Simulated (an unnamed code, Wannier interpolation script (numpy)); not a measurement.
# Is honeycomb Sn sheet capped with Br on both sides topological?

Aim: the topological invariants of the filled bands of honeycomb Sn sheet capped with Br on both sides with spin–orbit coupling.

Main program and level: unnamed code; PBE, plane waves, spinors with spin–orbit coupling.

**1. The structure**

The cell holds 4 atoms: 2 Sn and 2 Br. Its edges and angles: a = 5.021 Å, b = 5.021 Å, c = 18.680 Å, α = 90.0°, β = 90.0°, γ = 120.0°. own sheet built from covalent radii, 13 A of vacuum; start for a relaxation. Vacuum lies along c.

 

**2. Coarse relaxation**

The built sheet is only a guess, so atoms and in-plane cell are relaxed first, cheaply: no spin–orbit coupling and a coarse mesh. The height of the cell is held.

input.yaml

```yaml
crystal:
  lattice:
    - [5.020776, 0.0, 0.0]
    - [-2.510388, 4.348119, 0.0]
    - [0.0, 0.0, 18.68]
  atoms:
    - { symbol: Sn, position: [0.33333333, 0.66666667, 0.5133833] }
    - { symbol: Sn, position: [0.66666667, 0.33333333, 0.4866167] }
    - { symbol: Br, position: [0.33333333, 0.66666667, 0.65203426] }
    - { symbol: Br, position: [0.66666667, 0.33333333, 0.34796574] }
kpoints:
  mp_grid: { grid: [4, 4, 1] }
scf:
  occupations: { method: fermi_dirac, width: 0.05 }
  max_iter: 100
hamiltonian:
  xc: pbe
relax:
  adjacent_minimum: "off"
  f_tol: 0.05
  max_steps: 40
  cell: { fix: [c, alpha, beta] }
```

On the command line:

```console
> dft run input.yaml --threads 4 --pin off --max-ram 10240MiB --backend cpu --events-out ev --progress --plain --runs-dir out
```

Numbers of over 12 decimals in the logs are rounded to 6 here.

The log of the run:

```text
Engine: dft, x86_64-unknown-linux-gnu
Pseudopotentials: kind: paw
Pseudopotential: Sn, paw, valence charge 14, recommended cutoff 420 eV (normal), Sn.paw
Pseudopotential: Br, paw, valence charge 7, recommended cutoff 420 eV (normal), Br.paw
Functional definition: PBE
  parameter kappa = 0.804
  parameter beta = 0.066725
  exchange = pbe_x(kappa = kappa, mu = beta*pi^2/3)
[...]
cell:  # Å, volume = 400.8236 Å³
    - [4.977633, 0.0, 0]
    - [-2.488817, 4.310757, 0]
    - [0, 0, 18.68]
  atoms:
    - { symbol: Sn, position: [0.333333, 0.666667, 0.517829] }
    - { symbol: Sn, position: [0.666667, 0.333333, 0.482171] }
    - { symbol: Br, position: [0.333333, 0.666667, 0.653427] }
    - { symbol: Br, position: [0.666667, 0.333333, 0.346573] }
[key lines of the parts left out:]
SCF converged after 6 iterations
Free energy (F): -17616.485476 eV
Fermi energy:    -2.378052 eV
P = ⅓ Tr σ = -0.0235 GPa (-0.235 kbar)
```

Elapsed: 3.6 s, on 4 threads of AMD EPYC 9R14 (Zen 4), shared host; peak memory 0.68 GiB; 12 s of CPU time.

Relaxation path:

```csv
step,energy less that of the first step (eV),largest force component (eV/Å),pressure (GPa),volume (Å³)
1,0.0000,0.6415,-0.27,407.80
2,0.0172,0.5046,-0.27,404.92
3,-0.0431,0.0962,0.03,404.23
4,-0.0454,0.0201,-0.05,401.97
5,-0.0459,0.0057,-0.02,400.82
6*,-0.0456,0.0056,-0.02,400.82
```

Relaxation steps marked * repeat the geometry before them on a plane-wave basis chosen anew for their cell, so energy and pressure can jump there. Relaxation step 2 was tried and not accepted.

The run keeps the 12 symmetry operations that it works with, so distortions that break them were not tested.

```csv
cell as run,before,after,change
a (Å),5.021,4.978,-0.9 %
b (Å),5.021,4.978,-0.9 %
```

The atoms that moved most (Å, along periodic axes as changes of fractional coordinates times the final cell, across vacuum about the mean position):

```csv
atom,dx,dy,dz,length
Sn1,0.000,0.000,0.083,0.083
Sn2,0.000,0.000,-0.083,0.083
Br4,0.000,0.000,-0.026,0.026
Br3,0.000,0.000,0.026,0.026
```

Final coordinates:

```xyz
4
Lattice="4.9776 0.0000 0.0000 -2.4888 4.3108 0.0000 0.0000 0.0000 18.6800" Properties=species:S:1:pos:R:3
Sn    0.0000    2.8738    9.6730
Sn    2.4888    1.4369    9.0070
Br    0.0000    2.8738   12.2060
Br    2.4888    1.4369    6.4740
```

**3. Relaxation**

A finer mesh and a tighter force limit carry the relaxation on; a new start also renews the basis for the changed cell.

input.yaml

```yaml
crystal:
  lattice:
    - [4.9776332788, 0.0, 0.0]
    - [-2.4888166394, 4.3107568701, 0.0]
    - [0.0, 0.0, 18.68]
  atoms:
    - { symbol: Sn, position: [0.3333333333, 0.6666666667, 0.5178290974] }
    - { symbol: Sn, position: [0.6666666667, 0.3333333333, 0.4821709026] }
    - { symbol: Br, position: [0.3333333333, 0.6666666667, 0.6534268247] }
    - { symbol: Br, position: [0.6666666667, 0.3333333333, 0.3465731753] }
kpoints:
  mp_grid: { grid: [6, 6, 1] }
scf:
  occupations: { method: fermi_dirac, width: 0.05 }
  max_iter: 100
hamiltonian:
  xc: pbe
relax:
  adjacent_minimum: "off"
  f_tol: 0.01
  max_steps: 60
  cell: { fix: [c, alpha, beta] }
```

The log of the run:

```text
[...]
Crystal: 4 atoms, lattice volume = 400.824 Å³
Basis set: ecut = 420 eV, 7833 PW (Γ), exchange–correlation on 72×72×250 points (8 copies of the dense FFT grid, shifted against one another)
Bands: 26, of which v1, the nominal top of the filled ones, is band 21 counted from 1 (20 counted from 0)
Symmetry: 12 space group operations
[...]
k-points: 7 of 36
[...]
--- Relaxed structure (5 steps of the walk, 4 accepted, 1 SCFs on fresh bases) ---
[...]
cell:  # Å, volume = 393.1731 Å³
    - [4.929901, 0.0, 0]
    - [-2.464950, 4.269419, 0]
    - [0, 0, 18.68]
  atoms:
    - { symbol: Sn, position: [0.333333, 0.666667, 0.518704] }
    - { symbol: Sn, position: [0.666667, 0.333333, 0.481296] }
    - { symbol: Br, position: [0.333333, 0.666667, 0.654102] }
    - { symbol: Br, position: [0.666667, 0.333333, 0.345898] }
[key lines of the parts left out:]
SCF converged after 5 iterations
Free energy (F): -17616.534193 eV
Fermi energy:    -2.293005 eV
P = ⅓ Tr σ = -0.0011 GPa (-0.011 kbar)
```

Run time: 4.6 s. Hardware: 4 threads; peak memory 0.76 GiB.

Relaxation path:

```csv
step,energy less that of the first step (eV),largest force component (eV/Å),pressure (GPa),volume (Å³)
1,0.0000,0.0404,-0.09,400.82
2,0.0033,0.1280,-0.14,396.25
3,-0.0029,0.0538,-0.02,396.19
4,-0.0038,0.0105,-0.02,393.53
5,-0.0039,0.0004,0.00,393.17
6*,-0.0035,0.0006,0.00,393.17
```

Relaxation steps marked * repeat the geometry before them on a plane-wave basis chosen anew for their cell, so energy and pressure can jump there. Relaxation step 2 was tried and not accepted.

The run keeps the 12 symmetry operations that it works with, so distortions that break them were not tested.

```csv
cell as run,before,after,change
a (Å),4.978,4.930,-1.0 %
b (Å),4.978,4.930,-1.0 %
```

The atoms that moved most (Å, along periodic axes as changes of fractional coordinates times the final cell, across vacuum about the mean position):

```csv
atom,dx,dy,dz,length
Sn2,0.000,0.000,-0.016,0.016
Sn1,0.000,0.000,0.016,0.016
Br3,0.000,0.000,0.013,0.013
Br4,0.000,0.000,-0.013,0.013
```

The relaxations use PAW potentials, the runs below norm-conserving ones.

**4. Self-consistent run, the unnamed code**

Spin–orbit coupling can change the order of the bands, so the run uses two-component states.

input.yaml

```yaml
crystal:
  lattice:
    - [4.9299006219, 0.0, 0.0]
    - [-2.4649503109, 4.2694191767, 0.0]
    - [0.0, 0.0, 18.68]
  atoms:
    - { symbol: Sn, position: [0.3333333333, 0.6666666667, 0.51870388] }
    - { symbol: Sn, position: [0.6666666667, 0.3333333333, 0.48129612] }
    - { symbol: Br, position: [0.3333333333, 0.6666666667, 0.6541015123] }
    - { symbol: Br, position: [0.6666666667, 0.3333333333, 0.3458984877] }
kpoints:
  mp_grid: { grid: [5, 5, 1] }
  band_path:
    path:
      - [0.0, 0.0, 0.0]
      - [0.5, 0.0, 0.0]
      - [0.3333333333, 0.3333333333, 0.0]
      - [0.0, 0.0, 0.0]
    npoints: 15
scf:
  occupations: { method: fermi_dirac, width: 0.05 }
  n_extra_bands: 12
  max_iter: 120
hamiltonian:
  xc: pbe
  pseudopotentials: { kind: nc_fr }
magnetization:
  noncollinear: true
  spin_orbit: true
basis:
  ecutwfc: "550 eV"
output:
  write_bands: true
  eigenvalues: true
checkpoint:
  write: ck
```

The log of the run:

```text
Warning: basis.ecutwfc = 550 eV is below the records' recommended 979.609905 eV, and the density's cutoff is lower with it unless basis.ecutrho_ratio is high enough to keep the records' density cutoff: compare with a run at a higher cutoff
[...]
k-point 0: bands = [... 38 lower, -2.9778, -2.9778, -2.4525, -2.4525, -2.0539, -2.0539, -0.4181, -0.4181, ... 8 higher]
  k-point 1: bands = [... 38 lower, -3.6116, -3.6116, -2.5557, -2.5557, -1.1349, -1.1349, -0.1531, -0.1531, ... 8 higher]
  k-point 2: bands = [... 38 lower, -3.8302, -3.8302, -2.8527, -2.8527, -1.1145, -1.1145, 0.4000, 0.4000, ... 8 higher]
  k-point 4: bands = [... 38 lower, -3.8548, -3.8548, -3.2559, -3.2559, 0.1274, 0.1274, 0.8896, 0.8896, ... 8 higher]
[key lines of the parts left out:]
SCF converged after 9 iterations
Magnetization: |M| = 0.0000 μB,  M = (+0.0000, +0.0000, +0.0000) μB
Free energy (F): -5128.538059 eV
Fermi energy:    -2.238582 eV
```

Run time: 33 s. Hardware: 4 threads; peak memory 2.5 GiB.

Numbers from this step:

| Quantity | Value |
| --- | --- |
| Fermi energy | -2.239 eV |
| gap, the smaller of mesh and path | 0.306 eV |

The run, held to time reversal, converged; its Fermi energy lies at -2.24 eV on this program's zero.

The cutoff lies under the one recommended for these potentials, to save time; total energies need not be converged at it.

**5. Topological invariants**

The run restarts from the converged density, follows the filled states over planes of the zone, and reads parities where the symmetry of the state allows it.

input.yaml, the sections that differ from step 4:

```yaml
kpoints:
  mp_grid: { grid: [5, 5, 1] }
checkpoint:
  read: ck
output:
  topological_invariants: true
# crystal, scf, hamiltonian, magnetization, basis: as in step 4
```

The log of the run:

```text
[...]
Crystal: 4 atoms, lattice volume = 393.173 Å³
Basis set: ecut = 550 eV, 11579 PW (Γ)
Bands: 54, of which v1, the nominal top of the filled ones, is band 42 counted from 1 (41 counted from 0)
Symmetry: 12 space group operations + 12 with time reversal
[...]
k-points: 5 of 25
[...]
--- Topological invariants of the lowest 42 bands, as many as the electrons (of this functional, at the state reached) ---
  two sampled axes: the sheet's index is ν = 1
  bands 42 and 43 are separated throughout the plane, as estimated from the states at the SCF's k-points
  smallest direct gap kept (no minimum is searched for): 0.3885 eV, known to 4.0e-3 eV, at k = (0.0250, 0.9750, 0.0000) in reciprocal vectors
  plane       ν
  k3 = 0      1
[key lines of the parts left out:]
Converged-ψ floor refinement (derivative, response, wavefunction or occupation consumer): ⟨swp⟩=6.4  Hψ=1128  notcnv=0
SCF converged after 3 iterations
Magnetization: |M| = 0.0000 μB,  M = (+0.0000, +0.0000, +0.0000) μB
Free energy (F): -5128.538059 eV
Fermi energy:    -2.238566 eV
```

It took 23 s on 4 threads; peak memory 1.9 GiB.

Planes of the zone:

```csv
normal,place,result
b3,centre,ν = 1
```

Odd-parity filled bands at the time-reversal-invariant points:

```csv
k,odd bands
"(0.0, 0.0, 0.0)",20
"(0.0, 0.5, 0.0)",22
"(0.5, 0.0, 0.0)",22
"(0.5, 0.5, 0.0)",22
```

The Z₂ index is 1: the filled bands are those of a quantum spin Hall system, with protected edge states across the direct gap.

**6. Outcome**

| Item | Value |
| --- | --- |
| direct gap between filled and empty bands | open |
| Z₂ index of the sheet | 1 |

What this shows: The Z₂ index is 1: the filled bands are those of a quantum spin Hall system, with protected edge states across the direct gap. Semilocal functionals can invert narrow gaps falsely.

[Logs and program files are shortened in this print: banners, set-up blocks, solver, clock and traceback lines can be left out without a mark of their own.]

[Logs are printed without paths, hosts, clocks, repeated set-up lines and the standing remarks that a program may print on its own settings, such as how far it seeks lower states.]

[Hosts, paths, dates, database ids (printed as entryN), source tags and the programs' standing remarks are cut or masked in the printed files.]

[Where a cell is said to come from a database of computed structures, the database is the Materials Project.]

[Lattice constants of own cells that a recipe calls measured were typed without a cited source.]
